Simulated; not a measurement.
# Random alloy of the zinc-blende GaP-GaAs line, x = 0.5 (64 atoms): from LDA to hybrid functionals, part 3 of 3

Aim: see how levels and forces of random alloy of the zinc-blende GaP-GaAs line, x = 0.5 (64 atoms) change from semilocal to hybrid functionals, and at what cost.

Kohn-Sham DFT, PBE, PAW (set soft_2), plane waves.

The cell: 32 Ga, 16 As and 16 P. The host structure and its lattice constant were typed by rule, without a check against the phase diagram. Sampling is at Γ alone, for a cell whose shortest periodic width is 11 Å.

So far. Step 6 (Functional PBE0): Forces differ from the reference by 14 meV/Å r.m.s., 4.0 % of their size; the pressure by -2.2 GPa and the gap by +1.6 eV. It took 7.8 min and 25 cycles; the reference's time can't be set against it, since the two runs asked for unlike analyses. Step 7 (Functional PBEsol): Forces differ from the reference by 18 meV/Å r.m.s., 5.2 % of their size; the pressure by -2.9 GPa and the gap by -0.078 eV.

### 9. What the reference run shows (continued)

Electrostatic potential energy in the ac plane at fractional y = 0.122, with atoms of As and P within 0.2 Å of it. With pseudopotentials it is smooth inside the atoms' cores, unlike the true potential.

Values in eV, 13 rows by 16 columns, each cell a mean:
```
  9  10  10  10   8  -2  -7   6   9  10  10  10   7  -1  -1   6
 10  11  11  10   5 -33 -41  -3  10  11  11  10   3   2   7  -2
  9  10  10   9   8  -5 -10   6  10  10  10   9   7  -1  -2   5
  8   3   1   7   9  10  10  10   9   4   1   7   9  10  10   9
  3   1   4  -1  10  11  11  10   6 -30 -39  -4  10  11  11  10
  6  -3  -2   3  10  11  11  10   8 -12 -20   3  10  10  10  10
  9   9   9   9   9   8   8   9   9   9   9   9   9   7   6   8
 10  10  11  10   6 -24 -29   2  10  11  11  10   5  -3   0   1
 10  10  11  10   5 -26 -32   1  10  11  11  10   5  -2   1   0
  9   9   9   9   8   7   7   9   9   9   9   9   8   6   5   8
  6  -2  -2   4   9  10  11  10   7 -14 -21   3   9  10  10  10
  3   1   5  -1  10  11  11  10   6 -30 -38  -3  10  11  11  10
  7   1   0   7   9  10  10   9   8   4   2   8   9  10  10   9
```
Columns run along a (11.3 Å; values clipped at the 3rd and 97th percentile), rows up along c (11.3 Å). Atoms in or near the plane, at fractional coordinates: As at (0.12, 0.12), P at (0.37, 0.37), As at (0.12, 0.63), P at (0.38, 0.87), P at (0.63, 0.13), As at (0.88, 0.37), P at (0.63, 0.63), As at (0.87, 0.87).

Mean Löwdin charges: As -0.03, Ga +0.08, P -0.05 e. Charges this small depend on the projection, at times even in sign.

### 10. Distances and neighbours

Bonds and neighbours are counted at the geometry of the runs.

Density 4.57 g/cm³, 22.31 Å³ an atom.

Pair distribution functions g(r), in bins of 0.2 Å:

| r (Å) | total | Ga-Ga | Ga-As | Ga-P | As-As | As-P | P-P |
| --- | --- | --- | --- | --- | --- | --- | --- |
| 2.30 | 0.35 | 0.00 | 0.80 | 0.59 | 0.00 | 0.00 | 0.00 |
| 2.50 | 5.64 | 0.00 | 11.17 | 11.35 | 0.00 | 0.00 | 0.00 |
| 2.70 | 0.00 | 0.00 | 0.00 | 0.00 | 0.00 | 0.00 | 0.00 |
| 2.90 | 0.00 | 0.00 | 0.00 | 0.00 | 0.00 | 0.00 | 0.00 |
| 3.10 | 0.00 | 0.00 | 0.00 | 0.00 | 0.00 | 0.00 | 0.00 |
| 3.30 | 0.00 | 0.00 | 0.00 | 0.00 | 0.00 | 0.00 | 0.00 |
| 3.50 | 0.00 | 0.00 | 0.00 | 0.00 | 0.00 | 0.00 | 0.00 |
| 3.70 | 0.00 | 0.00 | 0.00 | 0.00 | 0.00 | 0.00 | 0.00 |
| 3.90 | 5.20 | 10.60 | 0.00 | 0.00 | 11.55 | 9.90 | 9.90 |
| 4.10 | 1.50 | 2.88 | 0.00 | 0.00 | 2.19 | 3.29 | 3.83 |
| 4.30 | 0.00 | 0.00 | 0.00 | 0.00 | 0.00 | 0.00 | 0.00 |
| 4.50 | 0.00 | 0.00 | 0.00 | 0.00 | 0.00 | 0.00 | 0.00 |
| 4.70 | 4.89 | 0.00 | 9.79 | 9.74 | 0.00 | 0.00 | 0.00 |
| 4.90 | 0.00 | 0.00 | 0.00 | 0.00 | 0.00 | 0.00 | 0.00 |
| 5.10 | 0.00 | 0.00 | 0.00 | 0.00 | 0.00 | 0.00 | 0.00 |
| 5.30 | 0.00 | 0.00 | 0.00 | 0.00 | 0.00 | 0.00 | 0.00 |
| 5.50 | 0.20 | 0.39 | 0.00 | 0.00 | 0.14 | 0.57 | 0.29 |
| 5.70 | 1.48 | 2.96 | 0.00 | 0.00 | 2.94 | 3.07 | 2.79 |
| 5.90 | 0.00 | 0.00 | 0.00 | 0.00 | 0.00 | 0.00 | 0.00 |
| 6.10 | 2.81 | 0.00 | 5.56 | 5.64 | 0.00 | 0.00 | 0.00 |
| 6.30 | 0.02 | 0.00 | 0.09 | 0.00 | 0.00 | 0.00 | 0.00 |
| 6.50 | 0.00 | 0.00 | 0.00 | 0.00 | 0.00 | 0.00 | 0.00 |
| 6.70 | 0.00 | 0.00 | 0.00 | 0.00 | 0.00 | 0.00 | 0.00 |
| 6.90 | 4.48 | 8.96 | 0.00 | 0.00 | 8.59 | 9.32 | 8.59 |
| 7.10 | 0.00 | 0.00 | 0.00 | 0.00 | 0.00 | 0.00 | 0.00 |
| 7.30 | 2.66 | 0.00 | 5.30 | 5.31 | 0.00 | 0.00 | 0.00 |
| 7.50 | 0.00 | 0.00 | 0.00 | 0.00 | 0.00 | 0.00 | 0.00 |
| 7.70 | 0.00 | 0.00 | 0.00 | 0.00 | 0.00 | 0.00 | 0.00 |

Bonds by pair of elements; cutoffs follow the first minimum of g(r), held within bounds set by covalent radii, and pairs that aren't listed don't count as bonded:

| pair A-B | cutoff (Å) | bonds | mean length (Å) | spread (Å) | shortest (Å) | B about A | A about B |
| --- | --- | --- | --- | --- | --- | --- | --- |
| Ga-As | 2.88 | 64 | 2.44 | 0.029 | 2.34 | 2 | 4 |
| Ga-P | 2.88 | 64 | 2.44 | 0.025 | 2.37 | 2 | 4 |

How many atoms have how many bonded neighbours:

| element | mean | 4 |
| --- | --- | --- |
| As | 4 | 16 |
| Ga | 4 | 32 |
| P | 4 | 16 |

Rings of the network by King's shortest-path rule, up to 12 atoms, one path for each pair of neighbours; H, halogens, alkali and alkaline-earth atoms are left out, and the last column divides by all other atoms, bonded or not:

| ring size (atoms) | rings | per network atom |
| --- | --- | --- |
| 6 | 126 | 1.97 |

For some of the pairs, g(r) has its first main peak near 3.98 Å (Ga-Ga), 2.44 Å (Ga-As), 2.44 Å (Ga-P), 3.98 Å (As-As), 3.98 Å (As-P) and 3.98 Å (P-P). By these cutoffs all As atoms have 4, all Ga atoms have 4 and all P atoms have 4 bonded neighbours. All rings counted have 6 atoms.

A closer look about Ga23, which bears the longest force: 10 atoms, nearest first, numbered in the order of the input, with positions taken from that point.

| atom | x | y | z | distance (Å) | bonds | Löwdin charge (e) | Fx | Fy | Fz (eV/Å) |
| --- | --- | --- | --- | --- | --- | --- | --- | --- | --- |
| Ga23 | 0.00 | 0.00 | 0.00 | 0.00 | 4 | 0.08 | -0.51 | -1.21 | -0.52 |
| As24 | 1.36 | 1.35 | 1.35 | 2.34 | 4 | -0.03 | 0.64 | 0.52 | 0.60 |
| P30 | 1.39 | -1.44 | -1.43 | 2.46 | 4 | -0.05 | -0.17 | 0.00 | -0.11 |
| P18 | -1.44 | -1.46 | 1.36 | 2.46 | 4 | -0.05 | 0.07 | 0.37 | 0.10 |
| As28 | -1.43 | 1.38 | -1.44 | 2.46 | 4 | -0.03 | 0.23 | -0.36 | 0.02 |
| Ga5 | -0.03 | 2.78 | 2.79 | 3.94 | 4 | 0.08 | -0.13 | 0.15 | 0.25 |
| Ga33 | 2.79 | 2.79 | -0.06 | 3.94 | 4 | 0.08 | -0.06 | 0.67 | 0.22 |
| Ga1 | -2.81 | 2.77 | -0.05 | 3.94 | 4 | 0.08 | -0.55 | 0.19 | -0.07 |
| Ga51 | 2.79 | -0.08 | 2.79 | 3.95 | 4 | 0.08 | 0.20 | 0.61 | -0.15 |
| Ga21 | -0.04 | -2.82 | 2.78 | 3.96 | 4 | 0.08 | -0.19 | -0.44 | -0.55 |

The column of bonds counts only the pairs Ga-As within 2.88 Å, Ga-P within 2.88 Å; other neighbours, such as metal atoms beside each other in a compound, aren't counted, and periodic images can show an atom twice.

### 11. What came out

| Item | Value |
| --- | --- |
| free energy per atom | -3294.7449 eV/atom |
| density | 4.566 g/cm³ |
| pressure | 0.1994 GPa |
| r.m.s. force component | 0.3445 eV/Å |
| gap (highest filled to lowest empty level) | 0.7787 eV |
| wall time of the 6 DFT runs | 18 min |

**Reading.** In order of size, the gap is 0.548 eV (LDA), 0.701 eV (PBEsol), 0.779 eV (PBE), 1.28 eV (r2SCAN), 1.74 eV (HSE06) and 2.41 eV (PBE0). Among the changes of functional, dispersion, potentials or spin set against this reference, functional LDA moves the forces most, by 33 meV/Å r.m.s. (9.6 %). The gap changes by +0.96 eV with HSE06.

Between filled and empty levels lie 0.779 eV at Γ alone; the mesh holds the band edges only if they fold onto it, so the gap at this level can be narrower or closed, while semilocal functionals tend to narrow gaps against experiment. With the cutoffs above, all As atoms have 4, all Ga atoms have 4 and all P atoms have 4 bonded neighbours.

**Limits.** The geometry was built by rule, was displaced at random and isn't relaxed at this level: its force components are 0.34 eV/Å r.m.s.

Wall times in the study that this comes from, which may hold more runs than are used here (SCF and DOS, Ga2AsP, 64 atoms, k-mesh 1×1×1), all on 4 threads of Arm Neoverse V2, shared host:

| level | cutoff | wall time |
| --- | --- | --- |
| PBE | 420 eV | 28 s |
| HSE06 | 420 eV | 7.6 min |
| r2SCAN | 500 eV | 58 s |
| LDA | 420 eV | 24 s |
| PBE0 | 420 eV | 7.8 min |
| PBEsol | 420 eV | 23 s |

[Logs are printed without paths, hosts, clocks, repeated set-up lines and the standing remarks that a program may print on its own settings, such as how far it seeks lower states.]

[Hosts, paths, dates, database ids (printed as entryN), source tags and the programs' standing remarks are cut or masked in the printed files.]
